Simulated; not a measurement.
# Sc2NF2 monolayer: phonon inputs changed, part 2 of 2

Which inputs matter for the phonons of Sc2NF2 monolayer, and which break the run?

DFT PBE, scalar-relativistic, plane waves, PAW.

So far, highest frequency on the path or at a solved wavevector (cm⁻¹): step 3 (the dispersion) 547.

### 5. Test: listed wavevectors

The change under test: listed wavevectors. Wavevectors can be solved one by one, with no interpolation.

Contents of input.yaml:

```yaml
crystal:
  lattice:
    - [3.1962044448, 0.0, 0.0]
    - [-1.5981022224, 2.7679942449, 0.0]
    - [0.0, 0.0, 33.2]
  atoms:
    - { symbol: "N", position: [0.0, 0.0, 0.3012048193] }
    - { symbol: Sc, position: [0.3333333333, 0.6666666667, 0.3380557004] }
    - { symbol: Sc, position: [0.6666666667, 0.3333333333, 0.2643539381] }
    - { symbol: F, position: [0.6666666667, 0.3333333333, 0.3739927881] }
    - { symbol: F, position: [0.3333333333, 0.6666666667, 0.2284168505] }
  periodic: [true, true, false]
kpoints:
  mp_grid: { grid: [12, 12, 1] }
hamiltonian:
  xc: pbe
scf:
  occupations: { method: methfessel_paxton, width: 0.15 }
output:
  eigenvalues: true
phonons:
  method: dfpt
  qpoints: [[0.5, 0, 0], [0.5, 0.5, 0], [0.25, 0, 0]]
```

The run is started by

```bash
dft run input.yaml --threads 8 --pin off --max-ram 14336MiB --backend cpu --events-out ev --progress --plain --runs-dir out
```

Numbers of over 12 decimals in the logs are rounded to 6 here.

The log of the run:

```text
Warning: crystal.symmetry: narrowed to the stabiliser of the run's FFT grids — unitary ops 12 → 6. A phonons.method: dfpt run fills in the rows of the dynamical matrix that it does not solve by its symmetry operations, which is exact only for operations that map its FFT grids onto themselves: filled in by any other, the frequencies could depend on the order in which like atoms are typed, or, by more than the grids' own error, on where the crystal sits among the grids' points. Excluded: 6 operations. The run can therefore solve more perturbations, solve them on more k-points, or both, and cost more. [rest of the remark cut]
Engine: dft, aarch64-unknown-linux-gnu
Pseudopotentials: kind: paw
Pseudopotential: N, paw, valence charge 5, recommended cutoff 420 eV (normal), N.paw
Pseudopotential: Sc, paw, valence charge 11, recommended cutoff 420 eV (normal), Sc.paw
Pseudopotential: F, paw, valence charge 7, recommended cutoff 420 eV (normal), F.paw
Functional definition: PBE
  parameter kappa = 0.804
  parameter beta = 0.066725
  exchange = pbe_x(kappa = kappa, mu = beta*pi^2/3)
  correlation = pbe_c(beta = beta)
Crystal: 5 atoms, lattice volume = 293.723 Å³
Basis set: ecut = 420 eV, 5811 PW (Γ), exchange–correlation on 48×48×450 points (8 copies of the dense FFT grid, shifted against one another)
Bands: 26, of which v1, the nominal top of the filled ones, is band 21 counted from 1 (20 counted from 0)
Symmetry: 12 space group operations
k-points: 19 of 144 (irreducible under 6 space group operations, time reversal used)
Non-local potential: N, projectors of the file, l = 0: 2, l = 1: 2, l = 2: 1
Non-local potential: Sc, projectors of the file, l = 0: 3, l = 1: 2, l = 2: 3, l = 3: 1
Non-local potential: F, projectors of the file, l = 0: 2, l = 1: 2, l = 2: 1
PAW form: soft (Blöchl's): semilocal exchange-correlation on the pseudo side does not see the compensation charge
PAW one-centre angular grid: N, 110 points (default); XC on 64 Gauss nodes
PAW one-centre angular grid: Sc, 590 points (default); XC on 64 Gauss nodes
PAW one-centre angular grid: F, 110 points (default); XC on 64 Gauss nodes
Initial density: superposition of atomic densities (neutral atoms: chi_scale 0, normalization atom), corrected by the library's trained network
Initial wavefunctions: pseudopotential atomic-orbital guess
Functional: x = pbe(κ = 0.804, μ = 0.219515), c = pbe(β = 0.066725)
SCF iter   1: F=—  HF=-6281.177083 eV  |F-HF|=—  |Δ(HF+E_count)|=         —  Δρ=2.56e-3  dr2=2.25e-2  ethr=1.77e-3  ⟨swp⟩=8.5  Hψ=3006  notcnv=0
preconditioner: auto → LDOS  [insulator: Δε(μ)=0.213 eV  Ē_g=8.980 eV  σ=0.150 eV  W_gap=0.79  n_scr=20 (ndim 8)  ℏωp=9.9 eV  f_vac=0.776  D(μ)=0.97/eV (n_scr^D=8)  ε∞_Penn≈2.2  β→1.0]
SCF iter   2: F=—  HF=-6281.182907 eV  |F-HF|=—  |Δ(HF+E_count)|=   5.82e-3  S|Δr|=    0.00e0  Δρ=3.65e-3  dr2=3.92e-2  ethr=5.49e-5  ⟨swp⟩=3.1  Hψ=1133  notcnv=0
SCF iter   3: F=—  HF=-6281.174737 eV  |F-HF|=—  |Δ(HF+E_count)|=   8.17e-3  S|Δr|=    0.00e0  Δρ=6.26e-4  dr2=1.23e-3  ethr=5.49e-5  ⟨swp⟩=2.4  Hψ=693  notcnv=0
SCF iter   4: F=—  HF=-6281.174549 eV  |F-HF|=—  |Δ(HF+E_count)|=   1.88e-4  S|Δr|=    0.00e0  Δρ=2.29e-4  dr2=9.92e-5  ethr=3.00e-6  ⟨swp⟩=3.3  Hψ=968  notcnv=0
SCF iter   5: F=—  HF=-6281.174511 eV  |F-HF|=—  |Δ(HF+E_count)|=   3.86e-5  S|Δr|=    0.00e0  Δρ=3.02e-5  dr2=2.35e-6  ethr=2.42e-7  ⟨swp⟩=3.5  Hψ=1020  notcnv=0
SCF iter   6: F=—  HF=-6281.174378 eV  |F-HF|=—  |Δ(HF+E_count)|=   1.32e-4  S|Δr|=    0.00e0  Δρ=1.19e-5  dr2=3.42e-7  ethr=5.74e-9  ⟨swp⟩=3.3  Hψ=1022  notcnv=0
SCF iter   7: F=—  HF=-6281.174378 eV  |F-HF|=—  |Δ(HF+E_count)|=   9.67e-8  S|Δr|=    0.00e0  Δρ=4.16e-6  dr2=2.27e-8  ethr=8.35e-10  ⟨swp⟩=2.7  Hψ=957  notcnv=0
SCF iter   8: F=—  HF=-6281.174379 eV  |F-HF|=—  |Δ(HF+E_count)|=   9.59e-8  S|Δr|=    0.00e0  Δρ=1.09e-6  dr2=2.10e-9  ethr=5.53e-11  ⟨swp⟩=3.2  Hψ=1098  notcnv=0
SCF iter   9: F=—  HF=-6281.174379 eV  |F-HF|=—  |Δ(HF+E_count)|=   1.23e-8  S|Δr|=    0.00e0  Δρ=2.11e-7  dr2=9.51e-11  ethr=5.12e-12  ⟨swp⟩=3.6  Hψ=1132  notcnv=0
SCF iter  10: F=-6281.174379 eV  HF=-6281.174379 eV  |F-HF|=1.32e-10  |Δ(HF+E_count)|=  1.08e-10  S|Δr|=    0.00e0  Δρ=4.56e-8  dr2=3.58e-12  ethr=1.00e-12  ⟨swp⟩=18.4  Hψ=3839  notcnv=0
SCF 1 converged in 10 iterations: F = -6281.174379 eV  dr2 = 3.58e-12
[...]
NSCF: frozen V_eff on 19 k-points
NSCF: frozen V_eff on 43 k-points
DFPT response loops at q = (0, 0, 0) (fractional): preconditioner auto → none (partly filled bands, converged f_vac=0.777); β = 0.50; Broyden in place of MSR1
NSCF: frozen V_eff on 148 k-points
DFPT response loops at q = (0.5, 0, 0) (fractional): mixed as the last ones told, above
NSCF: frozen V_eff on 148 k-points
DFPT response loops at q = (0.5, 0.5, 0) (fractional): mixed as the last ones told, above
NSCF: frozen V_eff on 288 k-points
DFPT response loops at q = (0.25, 0, 0) (fractional): mixed as the last ones told, above
```

Elapsed: 4 min, on 8 threads of Arm Neoverse V2, shared host; peak memory 2.9 GiB.

The run was cut off at the time limit after its SCF cycle had converged; no result of it is taken.

The program's message: “Warning: render”

### 6. Test: response accuracy low

The change under test: response accuracy low. The key sets when the response loops end. Against the base run the input also has a 2×2×1 q mesh.

input.yaml: that of step 5 with these lines changed.

```diff
@@ -22,2 +22,11 @@
   method: dfpt
-  qpoints: [[0.5, 0, 0], [0.5, 0.5, 0], [0.25, 0, 0]]
+  qmesh: [2, 2, 1]
+  temperatures: { t_max: 1000, t_step: 50 }
+  qpath:
+    path:
+      - [0.0, 0.0, 0.0]
+      - [0.5, 0.0, 0.0]
+      - [0.33333333, 0.33333333, 0.0]
+      - [0.0, 0.0, 0.0]
+    npoints: 10
+  response_accuracy: low
```

The log of the run:

```text
[...]
Crystal: 5 atoms, lattice volume = 293.723 Å³
Basis set: ecut = 420 eV, 5811 PW (Γ), exchange–correlation on 48×48×450 points (8 copies of the dense FFT grid, shifted against one another)
Bands: 26, of which v1, the nominal top of the filled ones, is band 21 counted from 1 (20 counted from 0)
Symmetry: 12 space group operations
k-points: 19 of 144 (irreducible under 6 space group operations, time reversal used)
[...]
SCF iter   1: F=—  HF=-6281.177083 eV  |F-HF|=—  |Δ(HF+E_count)|=         —  Δρ=2.56e-3  dr2=2.25e-2  ethr=1.77e-3  ⟨swp⟩=8.5  Hψ=3006  notcnv=0
[...]
SCF iter  10: F=-6281.174379 eV  HF=-6281.174379 eV  |F-HF|=1.32e-10  |Δ(HF+E_count)|=  1.08e-10  S|Δr|=    0.00e0  Δρ=4.56e-8  dr2=3.58e-12  ethr=1.00e-12  ⟨swp⟩=18.4  Hψ=3839  notcnv=0
SCF 1 converged in 10 iterations: F = -6281.174379 eV  dr2 = 3.58e-12
[...]
SCF converged after 10 iterations
[...]
Free energy (F): -6281.174379 eV
[...]
Internal energy: -6281.177270 eV  (E = F + TS)
E sigma→0 (E₀):  -6281.175102 eV
Entropy (-TS):   0.002892 eV (0.578 meV/atom)
Fermi energy:    -3.820836 eV
[...]
--- Band table (eV; the first three rows and the last of 19) ---
  k-point 0: bands = [... 17 lower, -8.2967, -7.3782, -7.3782, -2.9231, -2.9231, -2.7429, -1.7121 (-1.7121°), -1.6427, ... 1 higher]
  k-point 1: bands = [... 17 lower, -8.2527, -7.5700, -7.4179, -3.0917, -2.8115, -2.7068, -1.6272, -1.5941, ... 1 higher]
  k-point 2: bands = [... 17 lower, -8.1769, -7.9999, -7.5109, -3.5070, -2.5474, -2.5032, -1.6494, -1.5105, ... 1 higher]
  k-point 18: bands = [... 17 lower, -8.7205, -8.7205, -8.1174, -2.6700, -2.3089, -2.3089, -1.2803, -0.9765, ... 1 higher]
  ° read free of the cell's end (the report's vacuum.weakly_bound_levels)
[...]
ASR residual: 6.636e-5 → 0.000e0 eV/Å²; symmetrization residual: 7.954e-5 eV/Å²
[...]
ASR residual per site (eV/Å²): 4.34e-5 5.02e-5 5.29e-5 5.76e-5 6.64e-5
[...]
--- Phonons (arbitrary-q DFPT): 2 irreducible q on the 2×2×1 mesh ---
[...]
interpolated dispersion: 31 rows × 15 modes
[...]
```

Run time: 98 s. Hardware: 8 threads; peak memory 1.7 GiB.

This step gave:

| Item | Value |
| --- | --- |
| sum-rule residual before enforcement | 6.64e-5 eV/Å² |
| mean frequency | 312.3 cm⁻¹ |
| lowest mode on the q mesh (acoustic modes at Γ apart) | 167.9 cm⁻¹ |

Frequencies (cm⁻¹) solved at each irreducible wavevector; negative means imaginary. Frequencies by wavevector, by row:

```
q in reciprocal lattice units  star  mode 1  mode 2  mode 3  mode 4  mode 13  mode 14  mode 15
                        0 0 0     1       0       0       0   167.9    504.3    504.3    547.4
                     0 -0.5 0     3   205.7   216.5     217   218.3    486.8    493.3    523.2
```

Patterns of degenerate modes are one choice out of their space. Modes at Γ, with each element's share of the kinetic energy:

```
mode  frequency (cm⁻¹)  symmetry  N %  Sc %  F %
   1               0.0  acoustic   10    63   27
   2               0.0  acoustic   10    63   27
   3               0.0  acoustic   10    63   27
   4             167.9        Eg    0    52   48
   5             167.9        Eg    0    52   48
   6             262.8       A1g    0    41   59
   7             274.4        Eu    3    24   73
   8             274.4        Eu    3    24   73
   9             278.1        Eg    0    48   52
  10             278.1        Eg    0    48   52
  11             424.0       A2u   20    13   67
  12             487.6       A1g    0    59   41
  13             504.3        Eu   87    12    0
  14             504.3        Eu   87    12    0
  15             547.4       A2u   70    24    6
```

With response accuracy low the modes at Γ move by less than 0.1 cm⁻¹.

### 7. Results

```
highest optical mode at the zone centre (no LO-TO term), base                  : 547 cm⁻¹
lowest optical zone-centre mode, base                                          : 168 cm⁻¹
highest optical mode at the zone centre (no LO-TO term), response accuracy low : 547 cm⁻¹
lowest optical zone-centre mode, response accuracy low                         : 168 cm⁻¹
```

In words: With a key typed from memory the run was refused at the start: a misspelt key. With listed wavevectors the run was stopped at its time limit after 240 s, which says nothing on the setting. With response accuracy low the modes at Γ move by less than 0.1 cm⁻¹. With no gap, or one that is small against the smearing, the frequencies hang on the k mesh and the smearing, most of all near Kohn anomalies. The phonon runs are without spin polarisation, although the cell has an odd electron count. In a sheet or slab the interpolated bending branch near Γ is rough, since the rotational sum rule isn't imposed. The starting cell was built on a prototype and not taken from a measurement. These are harmonic frequencies at zero temperature: anharmonic shifts, linewidths and thermal expansion are left out.

[Logs are printed without paths, hosts, clocks, repeated set-up lines and the standing remarks that a program may print on its own settings, such as how far it seeks lower states.]

[Hosts, paths, dates, database ids (printed as entryN), source tags and the programs' standing remarks are cut or masked in the printed files.]
